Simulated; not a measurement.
# Simulated STM of O2 on 2H-MoS2, top site, part 2 of 3

What would an STM show on O2 on 2H-MoS2, top site at several biases?

Plane-wave DFT, PBE-D3(BJ), built-in PAW (the session's first sound run).

So far. Step 2 (Relaxing the slab): The gap is 1.28 eV.

**3. Band densities for the images**

This step: plane-wave DFT, PBE-D3(BJ), built-in PAW; Tersoff-Hamann images.

In the Tersoff-Hamann model the current follows the density of the states between the Fermi level and the bias, at the tip's place. That density is a faint tail, so the mesh is dense, empty bands are added and converged tightly, and narrow windows give the spectrum.

File input.yaml:

```yaml
crystal:
  lattice:
    - [9.54, 0.0, 0.0]
    - [-4.77, 8.2618823521, 0.0]
    - [0.0, 0.0, 23.3625977373]
  atoms:
    - { symbol: S, position: [0.11111111, 0.2222222217, 0.3638294035] }
    - { symbol: S, position: [0.1111552236, 0.5556734499, 0.3639416526] }
    - { symbol: S, position: [0.1111552236, 0.888815107, 0.3639416526] }
    - { symbol: S, position: [0.4445233171, 0.2221805046, 0.3639406427] }
    - { symbol: S, position: [0.4445233171, 0.5556761458, 0.3639406427] }
    - { symbol: S, position: [0.4444528061, 0.8888930697, 0.3639846551] }
    - { symbol: S, position: [0.7776548335, 0.2221735397, 0.3639421623] }
    - { symbol: S, position: [0.7777728039, 0.5555530686, 0.3639895336] }
    - { symbol: S, position: [0.7776548335, 0.8888146271, 0.3639421623] }
    - { symbol: Mo, position: [-3.61083e-05, -5.87605e-05, 0.4305898237] }
    - { symbol: Mo, position: [-3.61083e-05, 0.3333559855, 0.4305898237] }
    - { symbol: Mo, position: [3.6247e-06, 0.666668479, 0.4306979594] }
    - { symbol: Mo, position: [0.3333301259, 1.72776e-05, 0.4306922426] }
    - { symbol: Mo, position: [0.3333964119, 0.3333648726, 0.430590097] }
    - { symbol: Mo, position: [0.3333301259, 0.6666461816, 0.4306922426] }
    - { symbol: Mo, position: [0.6666916686, 1.2501e-05, 0.4306970641] }
    - { symbol: Mo, position: [0.6666592443, 0.3333190576, 0.4307006792] }
    - { symbol: Mo, position: [0.6666592443, 0.66667352, 0.4307006792] }
    - { symbol: S, position: [0.1111119612, 0.2222226473, 0.4971270754] }
    - { symbol: S, position: [0.1110705059, 0.5554352386, 0.4974010916] }
    - { symbol: S, position: [0.1110705059, 0.8889686006, 0.4974010916] }
    - { symbol: S, position: [0.4443614018, 0.2222649203, 0.4974096781] }
    - { symbol: S, position: [0.4443614018, 0.5554298148, 0.4974096781] }
    - { symbol: S, position: [0.4444457189, 0.8888895261, 0.4974168671] }
    - { symbol: S, position: [0.7778954922, 0.2222596811, 0.4974109455] }
    - { symbol: S, position: [0.7777728038, 0.5555530686, 0.4974256201] }
    - { symbol: S, position: [0.7778954922, 0.8889691444, 0.4974109455] }
    - { symbol: O, position: [0.1844881281, 0.2589107307, 0.644394266], spin: 1.0 }
    - { symbol: O, position: [0.0371029867, 0.18521816, 0.6455522517] }
magnetization:
  spin_polarized: true
kpoints:
  mp_grid: { grid: [6, 6, 1] }
hamiltonian:
  xc: pbe
  dispersion: d3bj
scf:
  occupations: { method: fermi_dirac, width: 0.05 }
  convergence: { dr2_threshold: 1.0e-09 }
  n_extra_bands: 40
efield:
  axis: 3
  dipole_correction: true
  ramp_position: 0.97
  ramp_width: 0.06
output:
  band_densities:
    - { e_range: [-1.2, 0] }
    - { e_range: [-2.0, 0] }
    - { e_range: [-2.8, 0] }
    - { e_range: [0, 1.2] }
    - { e_range: [0, 2.0] }
    - { e_range: [0, 2.8] }
    - { e_range: [-3.0, -2.8] }
    - { e_range: [-2.8, -2.6] }
    - { e_range: [-2.6, -2.4] }
    - { e_range: [-2.4, -2.2] }
    - { e_range: [-2.2, -2.0] }
    - { e_range: [-2.0, -1.8] }
    - { e_range: [-1.8, -1.6] }
    - { e_range: [-1.6, -1.4] }
    - { e_range: [-1.4, -1.2] }
    - { e_range: [-1.2, -1.0] }
    - { e_range: [-1.0, -0.8] }
    - { e_range: [-0.8, -0.6] }
    - { e_range: [-0.6, -0.4] }
    - { e_range: [-0.4, -0.2] }
    - { e_range: [-0.2, 0.0] }
    - { e_range: [0.0, 0.2] }
    - { e_range: [0.2, 0.4] }
    - { e_range: [0.4, 0.6] }
    - { e_range: [0.6, 0.8] }
    - { e_range: [0.8, 1.0] }
    - { e_range: [1.0, 1.2] }
    - { e_range: [1.2, 1.4] }
    - { e_range: [1.4, 1.6] }
    - { e_range: [1.6, 1.8] }
    - { e_range: [1.8, 2.0] }
    - { e_range: [2.0, 2.2] }
    - { e_range: [2.2, 2.4] }
    - { e_range: [2.4, 2.6] }
    - { e_range: [2.6, 2.8] }
    - { e_range: [2.8, 3.0] }
  band_residual_tolerance: 0.0001
  dos: { projected: true, e_range: [-5, 4] }
  write_potential: true
  write_density: true
  volumetric_format: npy
```

Started as:

```
$ dft run input.yaml --threads 4 --pin off --max-ram 12288MiB --backend cpu --events-out ev --progress --plain --runs-dir out
```

Numbers of over 12 decimals in the logs are rounded to 6 here.

The log of the run:

```text
[...]
Crystal: 29 atoms, lattice volume = 1841.402 Å³
Basis set: ecut = 420 eV, 35983 PW (Γ)
Bands: 163, of which v1, the nominal top of the filled ones, is band 123 counted from 1 (122 counted from 0)
Symmetry: 2 space group operations
k-points: 13 of 36 (time reversal used)
[...]
Starting moments: Σ|m| = 1 μB on 1 of 29 sites
[...]
SCF iter   1: F=—  HF=-62016.643707 eV  |F-HF|=—  |Δ(HF+E_count)|=         —  Δρ=2.59e-2 (↑2.59e-2 ↓2.42e-2)  dr2=6.13e1  dr2_m=1.15e0  M=2.000 μB ∫|m|=2.027 μB  β_m=0.30  ethr=3.10e-3  p=0.000 e·Å  D=1.04e-7 V/Å  ΔV_dip=-0.00 eV  dr2_dipole=2.91e-9  V_vac-E_F(+/−)=5.66/5.66 eV  ⟨swp⟩=6.5  Hψ=19744  notcnv=0  defer=37
[...]
SCF iter  19: F=-62003.856778 eV  HF=-62003.856778 eV  |F-HF|=7.28e-11  |Δ(HF+E_count)|=  1.89e-10  Δρ=1.12e-7 (↑6.69e-8 ↓1.12e-7)  dr2=2.97e-10  dr2_m=3.36e-11  M=2.000 μB ∫|m|=2.050 μB  ethr=1.00e-12  p=0.006 e·Å  D=5.83e-4 V/Å  ΔV_dip=-0.01 eV  dr2_dipole=4.11e-15  V_vac-E_F(+/−)=5.31/5.32 eV  ⟨swp⟩=23.9  Hψ=20398  notcnv=0
SCF 1 converged in 19 iterations: F = -62003.856778 eV  dr2 = 2.97e-10
[...]
this state was not tested for a lower state beside it, because the mixer in use, unlike msr1, does not test its closes by its own steps (another_mixer; see scf.mixing.algorithm and scf.lower_state_search)
NSCF: frozen V_eff on 13 k-points
efield: sawtooth ramp at fractional position 0.9700 (kept from the solve that this one continues, or follows in the run), width 0.0600; the density the first Hamiltonian is built on has a dipole p = 0.006 e·Å; the dipole correction subtracts the counter field D = 5.83e-4 V/Å, which shifts the + side's vacuum level by -0.01 eV against the − side's; the planar-averaged density in the ramp window peaks in size at 2.4e-6 e/Å³
SCF converged after 19 iterations
Magnetization: 2.0000 μB (124.0000 up, 122.0000 down)
Absolute magnetization: 2.0516 μB (∫|ρ↑−ρ↓|, with the PAW one-centre terms)
[...]
Per-site moments (μB) at R_I (Å): [(-4.723046129446061e-5, 0.993880), (2.2873974323354974e-5, 0.993275), (2.2873974323363366e-5, 0.993275), (2.6354660120709196e-5, 0.993267), (2.6354660120722267e-5, 0.993267), (1.8456684639136474e-6, 0.993462), (1.79923512727881e-5, 0.993250), (2.019233463566665e-5, 0.993425), (1.7992351272745104e-5, 0.993250), (9.592284504337235e-5, 0.992490), (9.59228450433431e-5, 0.992490), (-1.60 [...]
Free energy (F): -62003.856778 eV
[...]
Internal energy: -62003.856775 eV  (E = F + TS)
E sigma→0 (E₀):  -62003.856777 eV
Entropy (-TS):   -0.000004 eV (-0.000 meV/atom)
Fermi energy:    -0.977817 eV
Dipole field:    D = 0.000583 V/Å  (p = 0.005932 e·Å, saw-weighted, corrected)
Work function:   Φ+ = 5.3089 eV   Φ− = 5.3225 eV
[...]
--- Band table (eV; the first three rows and the last of 26) ---
  k-point 0 ↑: bands = [... 119 lower, -2.5560, -2.5440, -1.6182, -1.6179, -1.5904, 0.0645, 0.0646, 0.6222, ... 36 higher]
  k-point 1 ↑: bands = [... 119 lower, -2.4418, -2.4400, -1.7158, -1.7155, -1.6117, 0.1884, 0.1885, 0.5268, ... 36 higher]
  k-point 2 ↑: bands = [... 119 lower, -2.2594, -2.1640, -1.9140, -1.9136, -1.6946, 0.4004, 0.4014, 0.4381, ... 36 higher]
  k-point 12 ↓: bands = [... 119 lower, -2.0990, -1.8806, -1.8779, -0.3057, -0.2894, 0.3504, 0.3539, 0.6200, ... 36 higher]
--- Band densities, each state counted as filled ---
  window                                       electrons  max residual (eV)  cut levels
  e_range: [-1.2, 0]                 4.583333 + 4.583333             1.1e-6           0
  e_range: [-2, 0]                 15.416667 + 13.416667             1.5e-6           0
  e_range: [-2.8, 0]               26.638889 + 24.638889             1.5e-6           0
  e_range: [0, 1.2]                  0.388889 + 2.388889             1.1e-5           0
  e_range: [0, 2]                  14.805556 + 16.805556             4.9e-5           0
  e_range: [0, 2.8]                25.055556 + 27.055556             3.2e-5           0
  e_range: [-3, -2.8]                2.166667 + 2.166667             1.1e-6           0
  e_range: [-2.8, -2.6]              1.888889 + 1.888889             1.0e-6           0
  e_range: [-2.6, -2.4]              4.250000 + 4.250000             1.1e-6           0
  e_range: [-2.4, -2.2]              3.361111 + 3.361111             1.2e-6           0
  e_range: [-2.2, -2]                1.722222 + 1.722222             9.8e-7           0
  e_range: [-2, -1.8]                1.833333 + 1.833333             1.1e-6           0
  e_range: [-1.8, -1.6]              2.694444 + 2.083333             1.5e-6           0
  e_range: [-1.6, -1.4]              4.222222 + 2.833333             1.5e-6           0
  e_range: [-1.4, -1.2]              2.083333 + 2.083333             1.1e-6           0
  e_range: [-1.2, -1]                2.166667 + 2.166667             9.7e-7           0
  e_range: [-1, -0.8]                1.500000 + 1.500000             9.9e-7           0
  e_range: [-0.8, -0.6]              0.916667 + 0.916667             1.1e-6           0
  e_range: [-0.6, -0.4]              0.000000 + 0.000000                  -           0
  e_range: [-0.4, -0.2]              0.000000 + 0.000000                  -           0
  e_range: [-0.2, 0]                 0.000000 + 0.000000                  -           0
  e_range: [0, 0.2]                  0.000000 + 0.000000                  -           0
  e_range: [0.2, 0.4]                0.000000 + 0.000000                  -           0
  e_range: [0.4, 0.6]                0.000000 + 0.000000                  -           0
  e_range: [0.6, 0.8]                0.000000 + 2.000000             1.1e-5           0
  e_range: [0.8, 1]                  0.000000 + 0.000000                  -           0
  e_range: [1, 1.2]                  0.388889 + 0.388889             4.0e-6           0
  e_range: [1.2, 1.4]                1.166667 + 1.166667             4.7e-5           0
  e_range: [1.4, 1.6]                4.861111 + 4.777778             4.9e-5           0
  e_range: [1.6, 1.8]                3.055556 + 3.138889             3.9e-5           0
  e_range: [1.8, 2]                  5.333333 + 5.333333             3.5e-5           0
  e_range: [2, 2.2]                  2.805556 + 2.805556             3.2e-5           0
  e_range: [2.2, 2.4]                3.000000 + 3.000000             3.4e-5           0
  e_range: [2.4, 2.6]                2.777778 + 2.777778             3.1e-5           0
  e_range: [2.6, 2.8]                1.666667 + 1.666667             2.1e-6           0
  e_range: [2.8, 3]                  1.888889 + 1.888889             1.7e-6           0
```

Elapsed: 19 min, on 4 threads of Arm Neoverse V2, shared host; peak memory 11 GiB.

This step gave:

```
dipole along the normal  : 0.005932 e·Å
decay constant at -1.2 V : 1.321 Å⁻¹
decay constant at -2 V   : 1.598 Å⁻¹
decay constant at -2.8 V : 1.597 Å⁻¹
decay constant at +1.2 V : 1.376 Å⁻¹
decay constant at +2 V   : 1.322 Å⁻¹
decay constant at +2.8 V : 1.296 Å⁻¹
```

Tip height over the top atom over a1 and a2. Constant current at the density 2.149e-08 e/Å^3, sample bias +2.8 V.

Ten even steps from '0' (4.30 Å) to '9' (5.51 Å):
```
6421233221112457889887
5311111110112456788876
4210000000112456777664
2100000000112345666543
1000000001122344444331
0000000111222333333211
0000001123333322221100
0000012334443322111000
0000123455554321100000
1000135666655321100001
2111346777765421111112
3222467888765421112233
4422578898875421123444
6533578998865322234566
7644689998765322356777
8654689998754323567888
8754688887653334678998
8754678876543345789999
8754567765432346789999
8643456554322356899998
7632444432222457899998
7522233321112457889987
```
Columns: a1 from 0 to 0.984; rows upwards: a2 from 0 to 0.984.

Tip height over the top atom over a1 and a2. Constant current at the density 1.833e-08 e/Å^3, sample bias +2 V.

Ten even steps from '0' (4.15 Å) to '9' (5.54 Å):
```
6421233321123467899987
5311122111123467888876
4200011000123456777765
3100000001123455666543
1000000011123345555432
0000000112223334443221
0000001233333333322110
0000012344444332211000
0000124556654432110000
1100235667665432110111
2211356777765432111122
3311467888876432112333
5422578898876432223455
6533578999875432345666
7643689998865433456777
8644689998764334567888
8754688887654335678998
8754678877543346789999
8743577765433356899999
8643566654323457899998
8632455443223467899998
7521333322123467899987
```
Columns: a1 from 0 to 0.984; rows upwards: a2 from 0 to 0.984.

Tip height over the top atom over a1 and a2. Constant current at the density 1.871e-08 e/Å^3, sample bias -1.2 V.

Values in Å, 12 rows by 16 columns, each cell a mean:
```
3.06 2.99 2.89 2.78 2.70 2.64 2.61 2.61 2.60 2.61 2.65 2.74 2.87 3.01 3.08 3.09
2.80 2.75 2.70 2.66 2.63 2.61 2.61 2.61 2.60 2.61 2.64 2.69 2.75 2.81 2.83 2.82
2.66 2.65 2.63 2.62 2.61 2.61 2.61 2.61 2.61 2.61 2.62 2.64 2.66 2.68 2.68 2.67
2.62 2.62 2.62 2.63 2.63 2.64 2.64 2.63 2.62 2.61 2.61 2.61 2.62 2.62 2.62 2.62
2.62 2.64 2.67 2.70 2.72 2.73 2.71 2.69 2.65 2.62 2.61 2.60 2.61 2.61 2.61 2.61
2.68 2.74 2.80 2.87 2.92 2.92 2.86 2.78 2.69 2.64 2.61 2.61 2.61 2.61 2.62 2.65
2.85 2.97 3.09 3.19 3.22 3.17 3.04 2.88 2.71 2.64 2.61 2.60 2.61 2.64 2.69 2.77
3.14 3.28 3.39 3.44 3.42 3.30 3.11 2.89 2.70 2.64 2.61 2.61 2.64 2.72 2.85 3.02
3.41 3.50 3.55 3.54 3.46 3.28 3.03 2.82 2.67 2.62 2.61 2.64 2.71 2.88 3.10 3.30
3.53 3.57 3.55 3.47 3.33 3.10 2.87 2.72 2.63 2.61 2.63 2.69 2.82 3.07 3.31 3.47
3.48 3.46 3.38 3.24 3.07 2.87 2.72 2.65 2.61 2.61 2.64 2.74 2.92 3.17 3.36 3.46
3.27 3.20 3.09 2.94 2.81 2.70 2.64 2.61 2.60 2.61 2.65 2.76 2.92 3.12 3.25 3.28
```
Columns: a1 from 0 to 0.984; rows upwards: a2 from 0 to 0.984.

Tip height over the top atom over a1 and a2. Constant current at the density 2.150e-09 e/Å^3, sample bias -2.8 V.

Ten even steps from '_' (3.66 Å) to '@' (5.55 Å):
```
##**--::========--::..::--++**##%%@@@@@@%%%%
**++::..::----::......::--++**##%%%%%%%%%%##
++==..__........____..::--==**####%%%%####**
==::________________..::--==++****####****==
::..____________....::::--====++++**++++==--
..__________....::::--------==========----..
__________..::----======------------::::..__
________..::--==++++++++====--::::::....____
________::--++**********++==--::....________
::......--++**########**++==--::..____....::
----::::==**##%%%%%%####**++--::......::----
++==----++##%%%%%%%%%%##**++--::..::--====++
**++====**%%%%@@@@@@%%##**++--::::--==++****
##**++==##%%@@@@@@@@%%##**==--::--==****####
%%##++++##%%@@@@@@@@%%##++==----==**####%%%%
%%##**++##%%@@@@@@%%##**++----==**##%%%%@@%%
@@%%**++##%%@@@@%%%%##**==--==++##%%%%@@@@@@
@@%%**++##%%%%%%%%##**++----==**##%%@@@@@@@@
@@%%**++####%%%%##**++==--==++##%%@@@@@@@@@@
@@##++==**######**++==----==**##%%@@@@@@@@@@
%%##++==++****++++==::::--==**##%%@@@@@@@@@@
%%**==--==++++==--::..::--++**##%%@@@@@@@@%%
```
Columns: a1 from 0 to 0.984; rows upwards: a2 from 0 to 0.984.

Density over a1 and a2. Constant height 5 Å over the top atom, sample bias -2.8 V, tip polarisation 0.4 along the up spin.

Ten even steps from '0' (0.01 × 1e-8 e/Å³) to '9' (1.78 × 1e-8 e/Å³):
```
2000000000000012356653
1000000000000012334431
0000000000000011222210
0000000000000001111100
0000000000000000000000
0000000000000000000000
0000000000000000000000
0000000000000000000000
0000000011100000000000
0000001122110000000000
0000012233211000000000
0000013444321000000000
1000124665321000000001
1100146775321000000111
3100247765310000011233
4200257764210000013455
6300246643100000124676
6300234432100001246897
6300123221000001357997
5200111110000012358997
4100001000000012367875
2100000000000012356653
```
Columns: a1 from 0 to 0.984; rows upwards: a2 from 0 to 0.984.

The local density of states 4 A over the top atom by energy, zero at the Fermi level of the run, which the smearing sets inside the gap; values in e/(Å³ eV):

| energy (eV) | mean over the cell | over O (atom 28) |
| --- | --- | --- |
| -2.90 | 2.0e-10 | 1.4e-9 |
| -2.70 | 3.5e-10 | 2.4e-9 |
| -2.50 | 7.7e-10 | 6.7e-9 |
| -2.30 | 1.0e-9 | 8.0e-9 |
| -2.10 | 8.1e-10 | 5.9e-9 |
| -1.90 | 1.4e-9 | 7.0e-9 |
| -1.70 | 8.4e-8 | 2.1e-7 |
| -1.50 | 1.5e-7 | 3.4e-7 |
| -1.30 | 8.9e-10 | 4.8e-9 |
| -1.10 | 1.2e-9 | 6.1e-9 |
| -0.90 | 1.6e-9 | 6.9e-9 |
| -0.70 | 3.7e-9 | 1.3e-8 |
| -0.50 | 0 | 0 |
| -0.30 | 0 | 0 |
| -0.10 | 0 | 0 |
| 0.10 | 0 | 0 |
| 0.30 | 0 | 0 |
| 0.50 | 0 | 0 |
| 0.70 | 9.6e-7 | 1.8e-6 |
| 0.90 | 0 | 0 |
| 1.10 | 1.0e-10 | 3.1e-10 |
| 1.30 | 1.0e-8 | 2.8e-8 |
| 1.50 | 6.3e-8 | 1.6e-7 |
| 1.70 | 4.8e-8 | 1.0e-7 |
| 1.90 | 9.4e-8 | 1.9e-7 |
| 2.10 | 3.6e-8 | 7.3e-8 |
| 2.30 | 4.1e-8 | 9.4e-8 |
| 2.50 | 3.0e-8 | 8.5e-8 |
| 2.70 | 1.5e-8 | 3.8e-8 |
| 2.90 | 3.2e-8 | 7.8e-8 |

Table of spin polarisation of the vacuum states at 4 A by energy, zero at the Fermi level of the run, which the smearing sets inside the gap:

| energy (eV) | mean over the cell | over O (atom 28) |
| --- | --- | --- |
| -2.90 | -0.287 | -0.392 |
| -2.70 | -0.269 | -0.375 |
| -2.50 | -0.266 | -0.378 |
| -2.30 | -0.218 | -0.367 |
| -2.10 | -0.0840 | -0.322 |
| -1.90 | 0.148 | -0.193 |
| -1.70 | 0.966 | 0.917 |
| -1.50 | 0.991 | 0.970 |
| -1.30 | 0.365 | 0.0857 |
| -1.10 | 0.128 | -0.0560 |
| -0.90 | 0.0258 | -0.104 |
| -0.70 | -0.0376 | -0.122 |
| -0.50 | - | - |
| -0.30 | - | - |
| -0.10 | - | - |
| 0.10 | - | - |
| 0.30 | - | - |
| 0.50 | - | - |
| 0.70 | -1 | -1 |
| 0.90 | - | - |
| 1.10 | -0.835 | -0.630 |
| 1.30 | -0.382 | -0.323 |
| 1.50 | -0.181 | -0.176 |
| 1.70 | -0.0829 | -0.106 |
| 1.90 | -0.0448 | -0.0671 |
| 2.10 | -0.0397 | -0.0701 |
| 2.30 | -0.0540 | -0.0920 |
| 2.50 | -0.117 | -0.147 |
| 2.70 | -0.0705 | -0.119 |
| 2.90 | -0.0149 | -0.0785 |

States from -2 to 0 eV. Table of planar mean of the window's density by height over the top atom:

| height over the top atom (Å) | planar mean of the window's density (e/Å³) |
| --- | --- |
| 1.50 | 2.3e-4 |
| 1.75 | 9.4e-5 |
| 2.00 | 3.9e-5 |
| 2.25 | 1.6e-5 |
| 2.50 | 6.8e-6 |
| 2.75 | 2.9e-6 |
| 3.00 | 1.3e-6 |
| 3.25 | 5.5e-7 |
| 3.50 | 2.4e-7 |
| 3.75 | 1.1e-7 |
| 4.00 | 4.9e-8 |
| 4.25 | 2.2e-8 |
| 4.50 | 1.0e-8 |
| 4.75 | 4.6e-9 |
| 5.00 | 2.1e-9 |
| 5.25 | 9.9e-10 |
| 5.50 | 4.6e-10 |
| 5.75 | 2.2e-10 |
| 6.00 | 1.0e-10 |
| 6.25 | 5.0e-11 |
| 6.50 | 2.5e-11 |
| 6.75 | 1.3e-11 |

Projected DOS per atom over height of the atomic layer and energy from the Fermi level. Layers: S9 Mo9 S9 O2 from below.

Values in states/eV, 22 rows by 4 columns, each cell a mean:
```
0.6 1.1 0.6 0.0
0.3 0.6 0.3 0.0
0.4 0.9 0.4 0.0
0.5 1.4 0.5 0.0
0.8 2.5 0.8 0.0
0.8 3.1 0.8 0.0
0.3 1.1 0.3 0.0
0.0 0.0 0.0 1.3
0.0 0.0 0.0 1.1
0.0 0.0 0.0 0.0
0.0 0.0 0.0 0.0
0.2 0.7 0.2 0.0
0.4 1.5 0.4 0.0
0.7 1.2 0.7 2.4
0.9 0.3 0.9 0.0
1.4 0.9 1.4 0.0
0.6 0.8 0.6 0.0
0.5 0.7 0.5 0.0
1.0 1.2 1.0 0.0
0.8 0.9 0.8 0.0
1.4 1.3 1.4 0.0
0.4 0.4 0.4 0.0
```
Columns: height of the atomic layer (Å) from 8.50 to 15.1 (not evenly spaced); rows upwards: energy from the Fermi level (eV) from -4.97 to 3.92.

Spin density in the ca plane at fractional y = 0.222, with atoms of S within 0.2 Å of it.

Ten even steps from '0' (0.0 e/Å³) to '9' (1.2 e/Å³), each cell a mean:
```
00000000000000000000000000000000000000000000
00000000000000000000000000000000000000000000
00000000000000000000000000000000000000000000
00000000000000000000000000000000000000000000
00000000000000000000000000000000000000000000
00000000000000000000000000000000000000000000
00000000000000000000000000000000000000000000
00000000000000000000000000000000000000000000
00000000000000000000000000000000000000000000
00000000000000000000000000000000000000000000
00000000000000000000000000000000000000000000
00000000000000000000000000000000000000000000
00000000000000000000000000000000000000000000
00000000000000000000000000000000000000000000
00000000000000000000000000000000000000000000
00000000000000000000000000000000000000000000
00000000000000000000000000000000000000000000
00000000000000000000000000000000000000000000
00000000000000000000000000232000000000000000
00000000000000000000000001695100000000000000
00000000000000000000000000111000000000000000
00000000000000000000000000000000000000000000
00000000000000000000000001586100000000000000
00000000000000000000000000353000000000000000
```
Columns run along c (16.0 Å, from fractional 0.23 to 0.91 of the cell), rows up along a (9.5 Å). Atoms in or near the plane, at fractional coordinates: S at (0.36, 0.11), S at (0.36, 0.44), S at (0.36, 0.78), S at (0.50, 0.11), S at (0.50, 0.44), S at (0.50, 0.78).

[end of part 2 of 3]

[Logs are printed without paths, hosts, clocks, repeated set-up lines and the standing remarks that a program may print on its own settings, such as how far it seeks lower states.]

[Hosts, paths, dates, database ids (printed as entryN), source tags and the programs' standing remarks are cut or masked in the printed files.]
